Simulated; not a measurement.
# The 1T-TaS2 monolayer between two gates

Aim: charge, voltage and capacitance of the 1T-TaS2 monolayer in a field-effect set-up.

Program: an electronic-structure code. Level of theory: plane-wave DFT, PBEsol-D3(BJ), built-in PAW. Results are calculated unless marked as measured.

## (1) The structure

The cell holds 3 atoms: 2 S and 1 Ta. Its edges and angles: a = 3.340 Å, b = 3.340 Å, c = 37.988 Å, α = 90.0°, β = 90.0°, γ = 120.0°. Vacuum lies along c.

## (2) Relaxing the slab

The starting cell is a guess, so the in-plane lattice and the atoms are relaxed first, with the slab cut off from its images along the normal.

File input.yaml:

```yaml
crystal:
  lattice:
    - [3.34, 0.0, 0.0]
    - [-1.67, 2.8925248486, 0.0]
    - [0.0, 0.0, 37.9879602423]
  atoms:
    - { symbol: S, position: [0.6666666667, 0.3333333333, 0.4540912408] }
    - { symbol: Ta, position: [0.0, 0.0, 0.5], spin: 1.0 }
    - { symbol: S, position: [0.3333333333, 0.6666666667, 0.5459087592] }
  periodic: [true, true, false]
magnetization:
  spin_polarized: true
kpoints:
  mp_grid: { grid: [12, 12, 1] }
hamiltonian:
  xc: pbesol
  dispersion: d3bj
scf:
  occupations: { method: fermi_dirac, width: 0.05 }
  convergence: { dr2_threshold: 1.0e-09 }
relax:
  f_tol: 0.004
  max_steps: 90
  cell: {}
output:
  write_potential: true
  write_density: true
  volumetric_format: npy
```

Run with:

```bash
$ dft run input.yaml --threads 4 --pin off --max-ram 6144MiB --backend cpu --events-out ev --progress --plain --runs-dir out
```

Numbers of over 12 decimals in the logs are rounded to 6 here.

Log:

```text
Warning: relax.cell: scf.convergence.dr2_threshold = 1e-9 eV is looser than the 1.64903054702e-10 eV advised for a relaxation that steers and ends on the stress (1e-10 eV for each atom of the cell: 3, times the square of relax.cell.stress_2d_tol = 0.05 N/m over 13.5 Å (the atoms' height at the walk's start and 5 Å past either face), 3.707e-2 GPa, over a crystal's default 0.05). What an SCF threshold leaves in a stress goes as its square root, and in the free energy as the threshold itself, and one threshold admits the most on a small cell: [figures from the program's tests cut] Set scf.convergence.dr2_threshold to 1.64903054702e-10 eV or tighter. [rest of the remark cut]
Engine: dft, x86_64-unknown-linux-gnu
Pseudopotentials: kind: paw
Pseudopotential: S, paw, valence charge 6, recommended cutoff 420 eV (normal), S.paw
Pseudopotential: Ta, paw, valence charge 13, recommended cutoff 420 eV (normal), Ta.paw
Functional definition: PBEsol
  exchange = pbesol_x
  correlation = pbesol_c
Crystal: 3 atoms, lattice volume = 367.003 Å³
Basis set: ecut = 420 eV, 7291 PW (Γ), exchange–correlation on 48×48×512 points (8 copies of the dense FFT grid, shifted against one another)
Bands: 17, of which v1, the nominal top of the filled ones, is band 13 counted from 1 (12 counted from 0)
Symmetry: 12 space group operations
Space group: P-3m1 (ITA 164), of the structure as read, at distance tolerance 7.2e-5 Å
Magnetic group: BNS 164.85 (UNI 1315), of the structure as read, at distance tolerance 7.2e-5 Å
k-points: 19 of 144
Non-local potential: S, projectors of the file, l = 0: 2, l = 1: 2, l = 2: 2
Non-local potential: Ta, projectors of the file, l = 0: 3, l = 1: 2, l = 2: 2, l = 3: 1
PAW form: soft (Blöchl's): semilocal exchange-correlation on the pseudo side does not see the compensation charge
PAW frozen core: S, regenerated for the run's functional, and the local potential with it (the file was generated under x = pbe(κ = 0.804, μ = 0.219515), c = pbe(β = 0.066725))
PAW frozen core: Ta, regenerated for the run's functional, and the local potential with it (the file was generated under x = pbe(κ = 0.804, μ = 0.219515), c = pbe(β = 0.066725))
PAW one-centre angular grid: S, 110 points (default); XC on 64 Gauss nodes
PAW one-centre angular grid: Ta, 590 points (default); XC on 64 Gauss nodes
Initial density: superposition of atomic densities (neutral atoms: chi_scale 0, normalization atom)
Starting moments: Σ|m| = 1 μB on 1 of 3 sites
Initial wavefunctions: pseudopotential atomic-orbital guess
Functional: x = pbesol(κ = 0.804, μ = 0.123457), c = pbesol(β = 0.046)
SCF iter   1: F=—  HF=-11579.959018 eV  |F-HF|=—  |Δ(HF+E_count)|=         —  Δρ=1.10e-2 (↑1.10e-2 ↓8.22e-3)  dr2=1.78e0  dr2_m=4.50e-2  M=0.438 μB ∫|m|=0.587 μB  β_m=0.30  ethr=3.10e-3  ⟨swp⟩=15.4  Hψ=6275  notcnv=0
Mixer restart at iter 1: flushing history
preconditioner: auto → LDOS  [metal: Δε(μ)=0.088 eV  Ē_g=8.421 eV  σ=0.050 eV  W_gap=0.38  n_scr=20 (ndim 8)  ℏωp=8.0 eV  f_vac=0.796  D(μ)=1.17/eV (n_scr^D=8)]
spin=Collinear: LDOS preconditioning applied to the charge; magnetization (m = ρ↑ − ρ↓) channel mixes plain (no charge-response kernel on spin).
SCF iter   2: F=—  HF=-11579.603090 eV  |F-HF|=—  |Δ(HF+E_count)|=   3.56e-1  Δρ=7.28e-3 (↑7.28e-3 ↓5.15e-3)  dr2=6.16e-1  dr2_m=2.62e-2  M=0.388 μB ∫|m|=0.540 μB  β_m=0.50  ethr=3.10e-3  ⟨swp⟩=3.1  Hψ=1412  notcnv=0  defer=1
preconditioner: auto → Resta (q_TF=auto, 1.744 Å⁻¹)  ε∞=1.9  [insulator: Δε(μ)=0.145 eV  Ē_g=8.219 eV  σ=0.050 eV  W_gap=0.55  n_scr=20 (ndim 8)  ℏωp=8.0 eV  f_vac=0.798  D(μ)=1.20/eV (n_scr^D=8)  ε∞_Penn≈1.9  vacuum switching on, ρ_ref=4.9e-3 e/Å³]
spin=Collinear: Resta preconditioning applied to the charge; magnetization (m = ρ↑ − ρ↓) channel mixes plain (no charge-response kernel on spin).
SCF iter   3: F=—  HF=-11579.498490 eV  |F-HF|=—  |Δ(HF+E_count)|=   1.05e-1  Δρ=2.35e-3 (↑1.96e-3 ↓2.35e-3)  dr2=4.94e-2  dr2_m=5.32e-3  M=0.279 μB ∫|m|=0.412 μB  β_m=0.58  ethr=2.46e-3  ⟨swp⟩=4.3  Hψ=1702  notcnv=0  defer=1
SCF iter   4: F=—  HF=-11579.533203 eV  |F-HF|=—  |Δ(HF+E_count)|=         —  Δρ=2.50e-3 (↑2.50e-3 ↓1.44e-3)  dr2=2.88e-2  dr2_m=1.09e-2  M=0.135 μB ∫|m|=0.206 μB  β_m=0.58  ethr=1.97e-4  ⟨swp⟩=4.1  Hψ=1700  notcnv=0  defer=1
SCF iter   5: F=—  HF=-11579.530507 eV  |F-HF|=—  |Δ(HF+E_count)|=   2.70e-3  Δρ=1.04e-3 (↑1.04e-3 ↓7.62e-4)  dr2=1.48e-3  dr2_m=2.66e-3  M=0.089 μB ∫|m|=0.138 μB  β_m=0.79  ethr=1.15e-4  ⟨swp⟩=2.4  Hψ=1049  notcnv=0  defer=1
SCF iter   6: F=—  HF=-11579.532061 eV  |F-HF|=—  |Δ(HF+E_count)|=   1.55e-3  Δρ=3.71e-4 (↑2.57e-4 ↓3.71e-4)  dr2=9.76e-4  dr2_m=2.66e-4  M=0.040 μB ∫|m|=0.057 μB  β_m=0.77  ethr=5.90e-6  ⟨swp⟩=3.2  Hψ=1547  notcnv=0  defer=1
SCF iter   7: F=—  HF=-11579.532201 eV  |F-HF|=—  |Δ(HF+E_count)|=   1.40e-4  Δρ=1.52e-4 (↑1.52e-4 ↓1.40e-4)  dr2=5.04e-5  dr2_m=6.63e-5  M=0.020 μB ∫|m|=0.027 μB  β_m=0.80  ethr=3.91e-6  ⟨swp⟩=2.7  Hψ=1169  notcnv=0  defer=1
SCF iter   8: F=—  HF=-11579.532262 eV  |F-HF|=—  |Δ(HF+E_count)|=   6.07e-5  Δρ=4.85e-5 (↑4.39e-5 ↓4.85e-5)  dr2=1.06e-5  dr2_m=6.51e-6  M=0.007 μB ∫|m|=0.008 μB  β_m=0.86  ethr=2.02e-7  ⟨swp⟩=3.7  Hψ=1573  notcnv=0  defer=1
SCF iter   9: F=—  HF=-11579.532271 eV  |F-HF|=—  |Δ(HF+E_count)|=   9.64e-6  Δρ=8.51e-6 (↑7.58e-6 ↓8.51e-6)  dr2=5.92e-8  dr2_m=2.04e-7  M=0.000 μB ∫|m|=0.001 μB  β_m=0.93  ethr=4.24e-8  ⟨swp⟩=3.2  Hψ=1418  notcnv=0  defer=1
SCF iter  10: F=—  HF=-11579.532272 eV  |F-HF|=—  |Δ(HF+E_count)|=   3.19e-7  Δρ=1.92e-6 (↑1.92e-6 ↓1.71e-6)  dr2=3.28e-9  dr2_m=1.04e-8  M=-0.000 μB ∫|m|=0.000 μB  β_m=0.96  ethr=2.37e-10  ⟨swp⟩=4.3  Hψ=1797  notcnv=0  defer=1
SCF iter  11: F=—  HF=-11579.532272 eV  |F-HF|=—  |Δ(HF+E_count)|=   1.00e-8  Δρ=2.43e-7 (↑1.30e-7 ↓2.43e-7)  dr2=6.58e-10  dr2_m=7.99e-11  M=-0.000 μB ∫|m|=0.000 μB  β_m=0.98  ethr=1.31e-11  ⟨swp⟩=4.1  Hψ=1643  notcnv=0  defer=1
SCF iter  12: F=-11579.532272 eV  HF=-11579.532272 eV  |F-HF|=1.82e-12  |Δ(HF+E_count)|=  1.47e-10  Δρ=3.44e-8 (↑3.28e-8 ↓3.44e-8)  dr2=1.96e-11  dr2_m=1.71e-12  M=0.000 μB ∫|m|=0.000 μB  ethr=2.63e-12  ⟨swp⟩=8.2  Hψ=4868  notcnv=0
WARN: the starting moments were not kept: the SCF closed with an absolute magnetisation of 5.0e-6 μB, where they sum to 1 μB in size (1 site). That is at most 0.1 of that sum. Measured as dr2_m measures the in/out step, that magnetisation stands 3.6e-12 eV from none, at or under the dr2_threshold of 1.0e-9 eV: it is no larger than a step whose dr2_m would equal this threshold. The system may hold no moment; this SCF  [...]
[...]
SCF iter   8: F=—  HF=-11580.220311 eV  |F-HF|=—  |Δ(HF+E_count)|=   7.65e-8  Δρ=6.70e-7 (↑4.08e-7 ↓6.70e-7)  dr2=1.85e-9  dr2_m=7.67e-10  M=0.000 μB ∫|m|=0.000 μB  β_m=0.70  ethr=7.35e-11  ⟨swp⟩=2.9  Hψ=1253  notcnv=0
SCF iter   9: F=—  HF=-11580.220311 eV  |F-HF|=—  |Δ(HF+E_count)|=   3.57e-9  Δρ=1.70e-7 (↑1.70e-7 ↓1.18e-7)  dr2=4.74e-10  dr2_m=1.63e-11  M=0.000 μB ∫|m|=0.000 μB  β_m=0.52  ethr=7.38e-12  ⟨swp⟩=3.4  Hψ=1519  notcnv=0
SCF iter  10: F=-11580.220311 eV  HF=-11580.220311 eV  |F-HF|=6.55e-10  |Δ(HF+E_count)|=   3.44e-9  Δρ=6.52e-8 (↑6.52e-8 ↓4.12e-8)  dr2=5.70e-11  dr2_m=2.31e-12  M=0.000 μB ∫|m|=0.000 μB  ethr=1.89e-12  ⟨swp⟩=8.2  Hψ=4740  notcnv=0
the starting moments were not kept: the SCF closed with an absolute magnetisation of 3.4e-6 μB, where they sum to 1 μB in size (1 site). That is at most 0.1 of that sum. Measured as dr2_m measures the in/out step, that magnetisation stands 1.3e-12 eV from none, at or under the dr2_threshold of 1.0e-9 eV: it is no larger than a step whose dr2_m would equal this threshold.
SCF 3 converged in 10 iterations: F = -11580.220311 eV  dr2 = 5.70e-11
relax step   3: F+E_penalty+E_count = -11580.22031102 eV  Δ(F+E_penalty+E_count) = -6.414e-3 eV  max|allowed force component| = 8.480e-2 eV/Å  Δτ_max = 0.0105 Å  P = +0.216 N/m  Ω = 358.397 Å³  energy of the carried Pulay correction = +1.745e-4 eV  fix = [c, alpha, beta]  reactions: c +0.000 N/m  (10 SCF iters, accepted)
[...]
relax step   4: F+E_penalty+E_count = -11580.22074195 eV  Δ(F+E_penalty+E_count) = -4.309e-4 eV  max|allowed force component| = 2.244e-3 eV/Å  Δτ_max = 0.0051 Å  P = -0.005 N/m  Ω = 358.449 Å³  energy of the carried Pulay correction = +1.734e-4 eV  fix = [c, alpha, beta]  reactions: c -0.000 N/m  (7 SCF iters, accepted)
Initial wavefunctions: pseudopotential atomic-orbital guess (no wavefunctions were taken with the density)
iter 1 solved again at ethr=1.30e-7 eV; its pass at ethr=3.10e-3 eV (dr2=3.24e-5 eV) is discarded
SCF iter   1: F=—  HF=-11580.220560 eV  |F-HF|=—  |Δ(HF+E_count)|=         —  Δρ=4.72e-6 (↑4.71e-6 ↓4.72e-6)  dr2=3.48e-8  dr2_m=2.69e-13  M=-0.000 μB ∫|m|=0.000 μB  β_m=0.65  ethr=1.30e-7  ⟨swp⟩=6.6  Hψ=9726  notcnv=0
preconditioner: auto → LDOS  [metal: Δε(μ)=0.070 eV  Ē_g=8.839 eV  σ=0.050 eV  W_gap=0.32  n_scr=18 (ndim 8)  ℏωp=8.1 eV  f_vac=0.813  D(μ)=1.54/eV (n_scr^D=10)]
spin=Collinear: LDOS preconditioning applied to the charge; magnetization (m = ρ↑ − ρ↓) channel mixes plain (no charge-response kernel on spin).
SCF iter   2: F=—  HF=-11580.220560 eV  |F-HF|=—  |Δ(HF+E_count)|=   2.19e-7  Δρ=1.64e-6 (↑1.64e-6 ↓1.64e-6)  dr2=4.61e-9  dr2_m=3.58e-14  M=-0.000 μB ∫|m|=0.000 μB  β_m=0.62  ethr=1.39e-10  ⟨swp⟩=4.2  Hψ=1859  notcnv=0
SCF iter   3: F=—  HF=-11580.220560 eV  |F-HF|=—  |Δ(HF+E_count)|=   6.03e-9  Δρ=2.21e-7 (↑2.21e-7 ↓2.21e-7)  dr2=3.15e-10  dr2_m=7.87e-15  M=-0.000 μB ∫|m|=0.000 μB  β_m=0.59  ethr=1.84e-11  ⟨swp⟩=3.6  Hψ=1451  notcnv=0
SCF iter   4: F=-11580.220560 eV  HF=-11580.220560 eV  |F-HF|=7.60e-10  |Δ(HF+E_count)|=   1.67e-9  Δρ=5.76e-8 (↑5.76e-8 ↓5.72e-8)  dr2=1.22e-11  dr2_m=2.35e-15  M=-0.000 μB ∫|m|=0.000 μB  ethr=1.26e-12  ⟨swp⟩=12.3  Hψ=5694  notcnv=0
the starting moments were not kept: the SCF closed with an absolute magnetisation of 1.3e-7 μB, where they sum to 1 μB in size (1 site). That is at most 0.1 of that sum. Measured as dr2_m measures the in/out step, that magnetisation stands 2.3e-15 eV from none, at or under the dr2_threshold of 1.0e-9 eV: it is no larger than a step whose dr2_m would equal this threshold.
SCF 5 converged in 4 iterations: F = -11580.220560 eV  dr2 = 1.22e-11
relax step   5: F+E_penalty+E_count = -11580.22055952 eV  Δ(F+E_penalty+E_count) = +1.824e-4 eV  max|allowed force component| = 2.171e-3 eV/Å  Δτ_max = 0.0000 Å  P = -0.005 N/m  Ω = 358.449 Å³  fix = [c, alpha, beta]  reactions: c -0.000 N/m  stress off target by 5.27e-3 N/m on what of the cell is left free  SCF on the basis re-selected at this cell (its energy is not comparable with the rows above)  (4 SCF iters)
basis re-selected at this cell: Δ(F+E_penalty+E_count) = +1.824e-4 eV, ΔP = -0.000 N/m vs the last step (what re-selecting the basis moved, of the pressure what is left beyond the Pulay correction that the steps carried, after the strain that the cell walked since its last selection, with what the two solves' SCF thresholds leave and, on support functions, any second-order correction that the steps lacked; it is no m [...]
WARN: The input density's exchange-correlation potential varies sharply where the density is thin. Do not read a vacuum level from v_tot or v_xc, or from such a field of the output density. On a cell that repeats whose density bears no net charge and no dipole along the vacuum's axis use v_es (v_loc + v_h of the components); under efield.dipole_correction with no amplitude use v_es + v_field, which holds any external [...]
SCF converged after 4 iterations
Magnetization: -0.0000 μB (12.5000 up, 12.5000 down)
Absolute magnetization: 0.0000 μB (∫|ρ↑−ρ↓|, with the PAW one-centre terms)
Spin contamination: 0.0000 ħ² per cell (⟨S²⟩ above its minimum at these occupations)
Per-site moments (μB) at R_I (Å): [(6.663126774980124e-9, 1.011002), (-5.9092849773118874e-8, 1.011002), (6.663126763472508e-9, 1.011002)]
Free energy (F): -11580.220560 eV
Harris-Foulkes:  -11580.220560 eV  (|F-HF|=7.60e-10)
Internal energy: -11580.208029 eV  (E = F + TS)
E sigma→0 (E₀):  -11580.214294 eV
Entropy (-TS):   -0.012530 eV (-4.177 meV/atom)
Fermi energy:    -5.060985 eV
--- Per-component energies (eV) ---
  E_band       = -576.690409
  E_kinetic    = 581.155215
  E_local      = -49658.599427  (includes V_loc(G=0)·N_el)
  E_nonlocal   = 74.455671
  E_hartree    = 24465.600040
  E_xc         = -409.983538
  E_vxc        = -379.456084  (∫ρ·V_xc dr)
  E_paw        = -9441.039414  (= ΣΔE_a)
  E_vpaw       = -125.446103  (= ΣTr[D̂ρ^β])
  E_aug_tail   = 0.000145  (compensation charges beyond the density's cutoff)
  E_ewald      = 22808.570727
  E_disp       = -0.704994  (pairwise vdW)
  E_core_change = 0.337545  (= ΣΔE_core)
  E_smearing   = -0.012530  (= −TS)
  E_closure    = 0.000000  (closes the sum)
  Σ components = -11580.220560   (vs F -11580.220560, Δ=0.00e0)
--- Forces (eV/Å), atoms counted from 1 ---
  atom   1  S     -0.00000000    -0.00000000     0.00217111
  atom   2  Ta     0.00000000    -0.00000000     0.00000000
  atom   3  S      0.00000000     0.00000000    -0.00217111
  max |Σ_I F_I| component: 4.34e-19 eV/Å
--- 2D stress c σ (N/m, compression-positive) ---
       -0.005273      -0.000000       0.000000
        0.000000      -0.005273      -0.000000
        0.000000      -0.000000      -0.000000
  P = ½ c Tr σ = -0.0053 N/m
--- Band table (eV; the first three rows and the last of 38) ---
  k-point 0 ↑: bands = [... 9 lower, -7.7957, -5.6212, -5.6212, -4.8898, -4.8898, -4.7881, -0.9242, -0.9242]
  k-point 1 ↑: bands = [... 9 lower, -7.4757, -6.5046, -6.0869, -4.9177, -4.4000, -4.3684, -1.2890, -0.9575]
  k-point 2 ↑: bands = [... 9 lower, -7.9118, -7.1351, -6.6453, -5.2003, -3.8787, -3.7709, -1.6577, -0.9540]
  k-point 18 ↓: bands = [... 9 lower, -8.7121, -8.7121, -8.5810, -3.4640, -3.4025, -3.4025, -0.5133, -0.5133]
  the weakly bound empty levels are not read free of the cell's end (no_gap_told)
--- Relaxed structure (4 steps of the walk, 4 accepted, 1 SCFs on fresh bases) ---
  F+E_penalty+E_count = -11580.22055952 eV   max|allowed force component| = 2.171e-3 eV/Å   (the final SCF, on the basis selected at the relaxed cell)
  cell:  # Å, volume = 358.4490 Å³
    - [3.300847, 0.0, 0]
    - [-1.650423, 2.858617, 0]
    - [0, 0, 37.9879602423]
  atoms:
    - { symbol: S, position: [0.666667, 0.333333, 0.459431] }
    - { symbol: Ta, position: [0, 0, 0.5] }
    - { symbol: S, position: [0.333333, 0.666667, 0.540569] }
```

It took 12 s on 4 threads of Intel Xeon 6975P-C (Granite Rapids), shared host; peak memory 0.84 GiB; 44 s of CPU time.

The steps of the relaxation:

```
step  energy less that of the first step (eV)  largest force component (eV/Å)  volume (Å³)
   1                                   0.0000                          2.8279       367.00
   2                                  -0.6816                          0.2385       363.12
   3                                  -0.6880                          0.0848       358.40
   4                                  -0.6885                          0.0022       358.45
  5*                                  -0.6883                          0.0022       358.45
```

Relaxation steps marked * repeat the geometry before them on a plane-wave basis chosen anew for their cell, so energy and pressure can jump there.

Forces are held to the 12 operations that the run works with; a distortion that breaks them can't arise in this run.

```
cell as run  before  after  change
      a (Å)   3.340  3.301  -1.2 %
      b (Å)   3.340  3.301  -1.2 %
```

The atoms that moved most (Å, along periodic axes as changes of fractional coordinates times the final cell, across vacuum about the mean position):

```
atom     dx     dy      dz  length
  S1  0.000  0.000   0.203   0.203
  S3  0.000  0.000  -0.203   0.203
```

The relaxed structure:

```xyz
3
Lattice="3.3008 0.0000 0.0000 -1.6504 2.8586 0.0000 0.0000 0.0000 37.9880" Properties=species:S:1:pos:R:3
S     1.6504    0.9529   17.4528
Ta    0.0000    0.0000   18.9940
S     0.0000    1.9057   20.5351
```

Numbers from this step:

- energy at zero smearing: -11580.2143 eV

The lattice constant a goes from 3.340 to 3.301 Å.

[end of part 1 of 3]

[Logs are printed without paths, hosts, clocks, repeated set-up lines and the standing remarks that a program may print on its own settings, such as how far it seeks lower states.]

[Hosts, paths, dates, database ids (printed as entryN), source tags and the programs' standing remarks are cut or masked in the printed files.]

[Maps of the electrostatic potential energy from the program leave out the sawtooth potential of an applied field or a dipole correction, so their vacuum need not be flat; planar profiles and work functions include it.]
